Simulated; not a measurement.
# Band gap of ZrS2/ZrSe2 (heterobilayer) from density functionals to GW

Wanted: a ladder of band gaps for ZrS2/ZrSe2 (heterobilayer), cheapest first.

Main program and level: unnamed code; density functionals, hybrids and G0W0, plane waves, PAW.

In doubt: masses and optical values from hybrid runs of this build are listed as unsure (step 6), which bears on the screening that GW takes from such a start.

### 1. The starting structure

The cell holds 6 atoms: 2 Zr, 2 S and 2 Se. Its edges and angles: a = 3.701 Å, b = 3.701 Å, c = 41.300 Å, α = 90.0°, β = 90.0°, γ = 120.0°. Regions: layer 1 (ZrS2), 3 atoms (1 Zr and 2 S); layer 2 (ZrSe2), 3 atoms (1 Zr and 2 Se). Vacuum lies along c.

The structure was relaxed with PBE-D3(BJ). The runs that relaxed it are not among those shown. The Coulomb interaction is cut off across the vacuum.

### 2. PBE on the 6×6×1 mesh

The cheap functional maps the bands first; the places of the edges decide which points the dearer methods must see.

This step: DFT, PBE, plane waves, PAW; PAW set soft_1.

File input.yaml:

```yaml
crystal:
  lattice:
    - [3.7013494777, 0.0, 0.0]
    - [-1.8506747389, 3.205462676, 0.0]
    - [0.0, 0.0, 41.3]
  atoms:
    - { symbol: Zr, position: [0.0, 0.0, 0.4252441365] }
    - { symbol: S, position: [0.3333333333, 0.6666666667, 0.4598859232] }
    - { symbol: S, position: [0.6666666667, 0.3333333333, 0.3905660921] }
    - { symbol: Zr, position: [0.3333333333, 0.6666666667, 0.570327652] }
    - { symbol: Se, position: [0.0, 0.0, 0.6094339079] }
    - { symbol: Se, position: [0.6666666667, 0.3333333333, 0.5313117805] }
  periodic: [true, true, false]
kpoints:
  mp_grid: { grid: [6, 6, 1] }
  band_path:
    path:
      - [0, 0, 0]
      - [0.5, 0, 0]
      - [0.3333333333333, 0.3333333333333, 0]
      - [0, 0, 0]
    npoints: 10
hamiltonian:
  xc: pbe
  pseudopotentials: { kind: paw, paw: { folder: soft_1 } }
scf:
  occupations: { method: fermi_dirac, width: 0.02 }
  n_extra_bands: 6
output:
  eigenvalues: true
  write_density: true
  write_potential: true
  elf: true
  volumetric_format: npy
```

Command:

```bash
dft run input.yaml --threads 8 --pin off --max-ram 17510MiB --backend cpu --events-out ev --progress --plain --runs-dir out
```

Numbers of over 12 decimals in the logs are rounded to 6 here.

Log:

```text
scf.n_extra_bands = 6 over 34 filled bands (N_el = 68.0): the run solves 40 bands
Engine: dft, aarch64-unknown-linux-gnu
Pseudopotentials: kind: paw
Pseudopotential: Zr, paw, valence charge 12, recommended cutoff 420 eV (normal), soft_1/Zr.paw
Pseudopotential: S, paw, valence charge 6, recommended cutoff 420 eV (normal), soft_1/S.paw
Pseudopotential: Se, paw, valence charge 16, recommended cutoff 420 eV (normal), soft_1/Se.paw
Functional definition: PBE
  parameter kappa = 0.804
  parameter beta = 0.066725
  exchange = pbe_x(kappa = kappa, mu = beta*pi^2/3)
  correlation = pbe_c(beta = beta)
Crystal: 6 atoms, lattice volume = 490.005 Å³
Basis set: ecut = 420 eV, 9631 PW (Γ)
Bands: 40, of which v1, the nominal top of the filled ones, is band 34 counted from 1 (33 counted from 0)
Symmetry: 6 space group operations
Space group: P3m1 (ITA 156), of the structure as read, at distance tolerance 7.9e-5 Å
k-points: 7 of 36 (time reversal used)
Non-local potential: Zr, projectors of the file, l = 0: 3, l = 1: 2, l = 2: 2, l = 3: 1
Non-local potential: S, projectors of the file, l = 0: 2, l = 1: 2, l = 2: 1
Non-local potential: Se, projectors of the file, l = 0: 2, l = 1: 2, l = 2: 3, l = 3: 1
PAW form: soft (Blöchl's): semilocal exchange-correlation on the pseudo side does not see the compensation charge
PAW one-centre angular grid: Zr, 590 points (default); XC on 64 Gauss nodes
PAW one-centre angular grid: S, 110 points (default); XC on 64 Gauss nodes
PAW one-centre angular grid: Se, 590 points (default); XC on 64 Gauss nodes
Initial wavefunctions: pseudopotential atomic-orbital guess
Functional: x = pbe(κ = 0.804, μ = 0.219515), c = pbe(β = 0.066725)
SCF iter   1: F=—  HF=-21119.936137 eV  |F-HF|=—  |Δ(HF+E_count)|=         —  Δρ=2.41e-2  dr2=4.51e0  ethr=3.10e-3  ⟨swp⟩=12.1  Hψ=1622  notcnv=0
preconditioner: auto → Resta (q_TF=auto, 1.963 Å⁻¹)  ε∞=2.5  [insulator: Δε(μ)=0.728 eV  Ē_g=7.723 eV  σ=0.020 eV  W_gap=1.00  n_scr=30 (ndim 8)  ℏωp=9.5 eV  f_vac=0.691  D(μ)=0.00/eV (n_scr^D=0)  ε∞_Penn≈2.5  vacuum switching on, ρ_ref=4.3e-3 e/Å³]
SCF iter   2: F=—  HF=-21118.748250 eV  |F-HF|=—  |Δ(HF+E_count)|=    1.19e0  Δρ=9.76e-3  dr2=6.87e-1  ethr=3.10e-3  ⟨swp⟩=4.1  Hψ=583  notcnv=0  defer=10
preconditioner: auto → LDOS  [insulator: Δε(μ)=0.164 eV  Ē_g=6.981 eV  σ=0.020 eV  W_gap=0.96  n_scr=30 (ndim 8)  ℏωp=9.5 eV  f_vac=0.691  D(μ)=0.31/eV (n_scr^D=4)  ε∞_Penn≈2.8  β→1.0]
SCF iter   3: F=—  HF=-21118.810931 eV  |F-HF|=—  |Δ(HF+E_count)|=   6.27e-2  Δρ=6.20e-3  dr2=8.23e-1  ethr=1.01e-3  ⟨swp⟩=5.3  Hψ=752  notcnv=0  defer=10
SCF iter   4: F=—  HF=-21118.656748 eV  |F-HF|=—  |Δ(HF+E_count)|=   1.54e-1  Δρ=1.93e-3  dr2=4.51e-2  ethr=1.01e-3  ⟨swp⟩=3.9  Hψ=520  notcnv=0  defer=9
SCF iter   5: F=—  HF=-21118.652474 eV  |F-HF|=—  |Δ(HF+E_count)|=   4.27e-3  Δρ=7.28e-4  dr2=1.10e-2  ethr=6.63e-5  ⟨swp⟩=4.1  Hψ=550  notcnv=0  defer=8
SCF iter   6: F=—  HF=-21118.651072 eV  |F-HF|=—  |Δ(HF+E_count)|=   1.40e-3  Δρ=1.74e-4  dr2=4.53e-4  ethr=1.62e-5  ⟨swp⟩=3.1  Hψ=513  notcnv=0  defer=8
SCF iter   7: F=—  HF=-21118.651086 eV  |F-HF|=—  |Δ(HF+E_count)|=   1.38e-5  Δρ=8.97e-5  dr2=1.19e-4  ethr=6.67e-7  ⟨swp⟩=3.1  Hψ=493  notcnv=0  defer=8
SCF iter   8: F=—  HF=-21118.651113 eV  |F-HF|=—  |Δ(HF+E_count)|=   2.68e-5  Δρ=5.46e-5  dr2=1.52e-4  ethr=1.75e-7  ⟨swp⟩=3.1  Hψ=460  notcnv=0  defer=8
SCF iter   9: F=—  HF=-21118.651100 eV  |F-HF|=—  |Δ(HF+E_count)|=   1.32e-5  Δρ=1.63e-5  dr2=2.42e-5  ethr=1.75e-7  ⟨swp⟩=2.1  Hψ=350  notcnv=0  defer=8
SCF iter  10: F=—  HF=-21118.651261 eV  |F-HF|=—  |Δ(HF+E_count)|=   1.62e-4  Δρ=9.41e-6  dr2=6.93e-6  ethr=3.56e-8  ⟨swp⟩=2.3  Hψ=360  notcnv=0  defer=8
SCF iter  11: F=—  HF=-21118.651260 eV  |F-HF|=—  |Δ(HF+E_count)|=   8.15e-7  Δρ=5.24e-6  dr2=6.01e-7  ethr=1.02e-8  ⟨swp⟩=2.7  Hψ=377  notcnv=0  defer=8
SCF iter  12: F=-21118.651260 eV  HF=-21118.651260 eV  |F-HF|=3.02e-8  |Δ(HF+E_count)|=   6.36e-8  Δρ=2.24e-6  dr2=5.50e-8  ethr=1.47e-10  ⟨swp⟩=11.9  Hψ=1295  notcnv=0
SCF 1 converged in 12 iterations: F = -21118.651260 eV  dr2 = 5.50e-8
[...]
NSCF: frozen V_eff on 31 k-points
WARN: The output density's exchange-correlation potential varies sharply where the density is thin. Do not read a vacuum level from v_tot or v_xc, or from such a field of the output density. On a cell that repeats whose density bears no net charge and no dipole along the vacuum's axis use v_es (v_loc + v_h of the components); under efield.dipole_correction with no amplitude use v_es + v_field, which holds any externa [...]
SCF converged after 12 iterations
Free energy (F): -21118.651260 eV
Harris-Foulkes:  -21118.651260 eV  (|F-HF|=3.02e-8)
Internal energy: -21118.650995 eV  (E = F + TS)
E sigma→0 (E₀):  -21118.651128 eV
Entropy (-TS):   -0.000266 eV (-0.044 meV/atom)
Fermi energy:    -5.344090 eV
--- Per-component energies (eV) ---
  E_band       = -2008.600443
  E_kinetic    = 1064.897756
  E_local      = -243910.338946  (includes V_loc(G=0)·N_el)
  E_nonlocal   = -494.733134
  E_hartree    = 121314.045093
  E_xc         = -659.476025
  E_vxc        = -714.206060  (∫ρ·V_xc dr)
  E_paw        = -11403.571639  (= ΣΔE_a)
  E_vpaw       = -582.346748  (= ΣTr[D̂ρ^β])
  E_aug_tail   = -0.000797  (compensation charges beyond the density's cutoff)
  E_ewald      = 112970.526698
  E_smearing   = -0.000266  (= −TS)
  E_closure    = 0.000000  (closes the sum)
  Σ components = -21118.651260   (vs F -21118.651260, Δ=0.00e0)
--- Band table (eV; the first three rows and the last of 7) ---
  k-point 0: bands = [... 30 lower, -6.4963, -6.4104, -5.4361, -5.4361, -4.7768, -4.7768, -4.3790, -4.3790, ... 2 higher]
  k-point 1: bands = [... 30 lower, -7.0483, -6.8325, -6.2145, -6.1473, -4.7309, -4.4960, -4.0645, -3.5932, ... 2 higher]
  k-point 2: bands = [... 30 lower, -7.4439, -7.1619, -6.8004, -6.5335, -5.0613, -5.0088, -3.3517, -3.0390, ... 2 higher]
  k-point 6: bands = [... 30 lower, -7.9523, -7.7724, -7.7704, -7.4762, -4.1318, -3.4877, -3.3049, -3.2702, ... 2 higher]
```

The job ended after 7 s (8 threads of Arm Neoverse V1, shared host; peak memory 1.4 GiB).

This step gave:

```yaml
filled_bands: 34
gap: 0.1950 eV
valence_top_at: Γ
conduction_bottom_at: M
least_direct_gap: 0.6593 eV
cell_height: 41.3 Å
thickness_between_outer_atoms: 9.039 Å
ionisation_potential_top_face: 5.397 eV
electron_affinity_top_face: 5.202 eV
```

The gap is indirect, with the least direct gap 0.46 eV higher.

### 3. PBE+SOC on the 6×6×1 mesh

Spin-orbit coupling can split or shift the edges; a non-collinear run measures by how much.

This step: DFT, PBE with spin-orbit coupling, plane waves, PAW; PAW set soft_1.

input.yaml, as its differences from that of step 2:

```diff
@@ -16,19 +16,14 @@
   band_path:
-    path:
-      - [0, 0, 0]
-      - [0.5, 0, 0]
-      - [0.3333333333333, 0.3333333333333, 0]
-      - [0, 0, 0]
-    npoints: 10
+    path: [[0.0, 0.0, 0.0], [0.5, 0.0, 0.0], [0.3333333333, 0.3333333333, 0.0]]
+    npoints: 1
 hamiltonian:
   xc: pbe
-  pseudopotentials: { kind: paw, paw: { folder: soft_1 } }
+  pseudopotentials: { kind: paw_fr, paw: { folder: soft_1 } }
 scf:
   occupations: { method: fermi_dirac, width: 0.02 }
-  n_extra_bands: 6
+  n_extra_bands: 12
+magnetization:
+  noncollinear: true
+  spin_orbit: true
 output:
   eigenvalues: true
-  write_density: true
-  write_potential: true
-  elf: true
-  volumetric_format: npy
```

Log:

```text
[...]
non-collinear run that drives no moment, with spin-orbit: no starting moment large enough to seed its density (crystal.atoms[].spin), no starting occupations that ask for one, no magnetisation constraint and no magnetic field, so the semilocal B_xc is pinned to zero
Crystal: 6 atoms, lattice volume = 490.005 Å³
Basis set: ecut = 420 eV, 9631 PW (Γ)
Bands: 80, of which v1, the nominal top of the filled ones, is band 68 counted from 1 (67 counted from 0)
Symmetry: 6 space group operations + 6 with time reversal
[...]
k-points: 7 of 36 (time reversal used)
Projection manifold: j_resolved (fully-relativistic pseudo-atomic orbitals)
[...]
SCF iter   1: F=—  HF=-21121.991995 eV  |F-HF|=—  |Δ(HF+E_count)|=         —  Δρ=2.41e-2  dr2=4.52e0  dr2_m=0.00e0 (ungated)  ethr=3.10e-3  |M|=0.00e0 ∫|m|=0.00e0 μB  |m|>n=0.0e0 m-floor=0.0e0 τ_xc=0.0e0  β_m=0.30  ⟨swp⟩=11.1  Hψ=3357  notcnv=0
[...]
site 2: m = (+0.0000, +0.0000, +0.0000) μB, |m| = 0.0000 μB  (R = 1.06 Å)
  site 3: m = (+0.0000, +0.0000, +0.0000) μB, |m| = 0.0000 μB  (R = 1.10 Å)
  site 4: m = (+0.0000, +0.0000, +0.0000) μB, |m| = 0.0000 μB  (R = 1.10 Å)
  site 5: m = (+0.0000, +0.0000, +0.0000) μB, |m| = 0.0000 μB  (R = 1.10 Å)
Free energy (F): -21120.704333 eV
[...]
Internal energy: -21120.702215 eV  (E = F + TS)
E sigma→0 (E₀):  -21120.703274 eV
Entropy (-TS):   -0.002119 eV (-0.353 meV/atom)
Fermi energy:    -5.285159 eV
[...]
--- Band table (eV; the first three rows and the last of 7) ---
  k-point 0: bands = [... 64 lower, -5.5812, -5.5812, -5.2949, -5.2949, -4.7664, -4.7664, -4.7615, -4.7615, ... 8 higher]
  k-point 1: bands = [... 64 lower, -6.3048, -6.2669, -6.0864, -6.0786, -4.7192, -4.7176, -4.5009, -4.4986, ... 8 higher]
  k-point 2: bands = [... 64 lower, -6.8513, -6.8450, -6.5070, -6.5065, -5.0567, -5.0540, -5.0078, -5.0041, ... 8 higher]
  k-point 6: bands = [... 64 lower, -7.7785, -7.7724, -7.4860, -7.4630, -4.1196, -4.1193, -3.4933, -3.4883, ... 8 higher]
[key lines of the parts left out:]
SCF converged after 13 iterations
Magnetization: |M| = 0.0000 μB,  M = (+0.0000, +0.0000, +0.0000) μB
```

The job ended after 24 s (8 threads; peak memory 4 GiB).

This step gave:

| Property | Result |
| --- | --- |
| gap | 0.04999 eV |
| valence top at | Γ |
| conduction bottom at | M |
| least direct gap | 0.5285 eV |
| cell height | 41.3 Å |
| thickness between outer atoms | 9.039 Å |
| ionisation potential (top face) | 5.244 eV |
| electron affinity (top face) | 5.194 eV |

The gap stands −0.14 eV against PBE.

### 4. HSE06 on the 6×6×1 mesh

The screened hybrid is the usual rung above semilocal functionals: a quarter of exact exchange, cut off beyond a few ångström.

This step: DFT, HSE06, plane waves, PAW; PAW set soft_1.

input.yaml, as its differences from that of step 3:

```diff
@@ -19,10 +19,7 @@
 hamiltonian:
-  xc: pbe
-  pseudopotentials: { kind: paw_fr, paw: { folder: soft_1 } }
+  xc: hse06
+  pseudopotentials: { kind: paw, paw: { folder: soft_1 } }
 scf:
-  occupations: { method: fermi_dirac, width: 0.02 }
-  n_extra_bands: 12
-magnetization:
-  noncollinear: true
-  spin_orbit: true
+  occupations: { method: fixed }
+  n_extra_bands: 6
 output:
```

Log:

```text
[...]
davidson cushion auto → on  (no smearing: the cushion is to keep the highest requested band from converging to the state above it; pin scf.eigensolver.cushion to override)
Crystal: 6 atoms, lattice volume = 490.005 Å³
Basis set: ecut = 420 eV, 9631 PW (Γ)
Bands: 40, of which v1, the nominal top of the filled ones, is band 34 counted from 1 (33 counted from 0)
[... 1 set-up line as in the run before ...]
[...]
k-points: 7 of 36 (time reversal used)
[...]
k-point 0: bands = [... 30 lower, -7.1656, -7.0148, -5.9504, -5.9504, -4.5317, -4.5317, -4.1445, -4.1445, ... 2 higher]
  k-point 1: bands = [... 30 lower, -7.7374, -7.5078, -6.8118, -6.6818, -4.5118, -4.2847, -3.7695, -3.3077, ... 2 higher]
  k-point 2: bands = [... 30 lower, -8.2229, -7.8950, -7.4706, -7.1740, -4.8971, -4.8449, -2.9480, -2.6167, ... 2 higher]
  k-point 6: bands = [... 30 lower, -8.8341, -8.5589, -8.5501, -8.2711, -3.8097, -3.1375, -2.9198, -2.8791, ... 2 higher]
  the weakly bound empty levels are not read free of the cell's end (exact_exchange)
[key lines of the parts left out:]
Free energy (F): -21127.934974 eV
Fermi energy:    -5.950401 eV
```

The job ended after 99 s (8 threads; peak memory 8.7 GiB; 12 min of CPU time).

Numbers from this step:

```
gap                             : 0.8264 eV
valence top at                  : Γ
conduction bottom at            : M
least direct gap                : 1.419 eV
ionisation potential (top face) : 5.930 eV
electron affinity (top face)    : 5.104 eV
```

The gap stands +0.63 eV against PBE.

### 5. G0W0@PBE, 6×6×1 mesh, 722 empty bands, screening to 75 eV, PAW set soft_1 files

G0W0 replaces the xc potential by the self-energy, built once from these orbitals. Only a window of levels is corrected, while the sums run over the empty bands that the input names. This step takes PAW set soft_1 files.

This step: G0W0 on PBE, plane waves, PAW; PAW set soft_1.

input.yaml, as its differences from that of step 4:

```diff
@@ -15,7 +15,4 @@
   mp_grid: { grid: [6, 6, 1] }
-  band_path:
-    path: [[0.0, 0.0, 0.0], [0.5, 0.0, 0.0], [0.3333333333, 0.3333333333, 0.0]]
-    npoints: 1
 hamiltonian:
-  xc: hse06
+  xc: pbe
   pseudopotentials: { kind: paw, paw: { folder: soft_1 } }
@@ -23,4 +20,8 @@
   occupations: { method: fixed }
-  n_extra_bands: 6
-output:
-  eigenvalues: true
+  convergence: { dr2_threshold: 1.0e-10 }
+gw:
+  n_empty_bands: 722
+  ecut_chi: 75.0
+  qp_bands: [v2, c2]
+  qp_kpoints: band_edges
+  screening: { model: contour_deformation }
```

Log:

```text
[...]
Crystal: 6 atoms, lattice volume = 490.005 Å³
Basis set: ecut = 420 eV, 9631 PW (Γ)
Bands: 41, of which v1, the nominal top of the filled ones, is band 34 counted from 1 (33 counted from 0)
[... 1 set-up line as in the run before ...]
[...]
k-points: 7 of 36 (time reversal used)
[...]
1    36     -4.4952   -10.3908    -4.5594   -15.4276  0.6940    -4.0028    -4.0178  root
[...]
3    33     -7.0781   -17.2251     2.2255   -14.5970  0.6822    -7.4921    -7.4807  root
     3    34     -6.5067   -17.4552     1.9516   -15.1220  0.6971    -6.8973    -6.8883  root
     3    35     -5.2403   -10.2336    -3.9904   -14.6337  0.7043    -4.8215    -4.8306  root
     3    36     -5.2042   -10.1163    -4.1702   -14.8055  0.7026    -4.6683    -4.6853  root
[key lines of the parts left out:]
SCF converged after 15 iterations
Free energy (F): -21118.651215 eV
Fermi energy:    -5.434580 eV
```

Run time: 14 min. Hardware: 8 threads; peak memory 14 GiB; 1.7 h of CPU time.

This step gave:

| Quantity | Value |
| --- | --- |
| bands summed | 756 |
| plane waves in the screening matrix | 761 |
| G0W0 gap on the mesh | 0.8935 eV |
| k of the valence top | 0, 0, 0 |
| k of the conduction bottom | 0, -0.5, 0 |
| starting gap on the mesh | 0.1943 eV |
| least direct G0W0 gap on the computed points | 1.590 eV |

The gap on the mesh goes from 0.19 eV to 0.89 eV, a correction of +0.70 eV. Between the two edge states, bare exchange in place of the xc potential would open the gap by 6.10 eV, and correlation takes back 5.40 eV.

### 6. G0W0@HSE06, 6×6×1 mesh, 335 empty bands, screening to 45 eV, PAW set soft_1 files

One-shot GW remembers its start. Another functional's orbitals and levels show by how much. Bands and cutoff are not those of the step before, so part of the change comes from them.

This step: G0W0 on HSE06, plane waves, PAW; PAW set soft_1.

input.yaml, as its differences from that of step 5:

```diff
@@ -16,3 +16,3 @@
 hamiltonian:
-  xc: pbe
+  xc: hse06
   pseudopotentials: { kind: paw, paw: { folder: soft_1 } }
@@ -20,6 +20,5 @@
   occupations: { method: fixed }
-  convergence: { dr2_threshold: 1.0e-10 }
 gw:
-  n_empty_bands: 722
-  ecut_chi: 75.0
+  n_empty_bands: 335
+  ecut_chi: 45
   qp_bands: [v2, c2]
```

Log:

```text
[...]
Crystal: 6 atoms, lattice volume = 490.005 Å³
Basis set: ecut = 420 eV, 9631 PW (Γ)
Bands: 41, of which v1, the nominal top of the filled ones, is band 34 counted from 1 (33 counted from 0)
[... 1 set-up line as in the run before ...]
[...]
k-points: 7 of 36 (time reversal used)
[...]
1    35     -4.5119    -9.7795    -4.1269   -14.5417  0.7579    -3.8641    -3.8767  root
     1    36     -4.2846    -9.9390    -4.1149   -14.5750  0.7505    -3.7554    -3.7636  root
[...]
3    33     -7.8072   -17.2696     2.1798   -15.2062  0.7440    -7.6913    -7.6908  root
     3    34     -7.1820   -17.5140     1.9916   -15.6698  0.7548    -7.0353    -7.0347  root
     3    35     -5.1239    -9.7247    -3.6547   -13.8815  0.7599    -4.6150    -4.6218  root
     3    36     -5.0471    -9.6146    -3.7678   -13.9827  0.7619    -4.4363    -4.4468  root
[key lines of the parts left out:]
Free energy (F): -21127.934974 eV
Fermi energy:    -5.950363 eV
```

Elapsed: 8.6 min, on 8 threads; peak memory 8.7 GiB; 64 min of CPU time.

Numbers from this step:

- bands summed: 369
- plane waves in the screening matrix: 309
- G0W0 gap on the mesh: 1.123 eV
- k of the valence top: 0, 0, 0
- k of the conduction bottom: 0, -0.5, 0
- starting gap on the mesh: 0.8265 eV
- least direct G0W0 gap on the computed points: 1.879 eV

Against the run with 6×6×1 mesh, 722 empty bands, screening to 75 eV, PAW set soft_1 files on PBE, the gap moves by +0.23 eV, while the start moved by +0.63 eV.

### 7. All levels together

Times are wall times on 8 threads of Arm Neoverse V1, shared host, good to a factor of about two. G0W0 rows are gaps on the mesh, lowered by the amount that the mesh misses the start's edges, a rough step that assumes the same correction there, and left as they are where G0W0 moved an edge. Each GW time includes its own self-consistent start, and the row with a band path holds that path's cost.

```
     level   mesh  empty bands, cutoff  gap (eV)  least direct gap (eV)     time
       PBE  6×6×1                    -      0.19                   0.66      7 s
   PBE+SOC  6×6×1                    -      0.05                   0.53     24 s
     HSE06  6×6×1                    -      0.83                   1.42     99 s
  G0W0@PBE  6×6×1           722, 75 eV      0.89                      -   14 min
G0W0@HSE06  6×6×1           335, 45 eV      1.12                      -  8.6 min
```

### 8. Results

| Item | Value |
| --- | --- |
| PBE | 0.19 eV |
| PBE+SOC | 0.05 eV |
| HSE06 | 0.83 eV |
| G0W0@PBE | 0.89 eV (756 bands) |
| G0W0@HSE06 | 1.12 eV (369 bands) |
| how G0W0 is read | gap on the mesh, lowered by the amount that the mesh misses the start's edges, a rough step that assumes the same correction there |
| known limits | not at the basis limit; coarse mesh for a sheet; no spin-orbit coupling |

What this shows: The lowest rung within 0.25 eV of G0W0@PBE is HSE06 (0.83 eV). Of the functionals, HSE06 lies nearest G0W0@PBE (−0.07 eV), at 0.12 times its time. The G0W0 values span 0.23 eV over their starting points, which themselves span 0.63 eV; the highest and lowest are at different counts of bands, so the spread is not like for like. Spin-orbit coupling changes the PBE gap by −0.14 eV; only rows marked SOC hold it. The G0W0 rows differ in bands and cutoff, so their differences hold a basis part of either sign. Bands and cutoff are finite, so the gap is not at the basis limit. The miss can reach some tenths of an eV and take either sign; the mesh is an error of its own. The mesh in the plane is coarse for a sheet; gap and any exciton binding can still move on denser ones.

[Paths, hosts, dates, memory and timing lines, banners, echoed tables and standing remarks are left out of the program output.]

[Logs are printed without paths, hosts, clocks, repeated set-up lines and the standing remarks that a program may print on its own settings, such as how far it seeks lower states.]

[Runs of the session that timed out or met a known fault of the program may be left out.]

[Cells called generated may have been cut or substituted from an entry of the Crystallography Open Database or the Materials Project.]

[Hosts, paths, dates, database ids (printed as entryN), source tags and the programs' standing remarks are cut or masked in the printed files.]
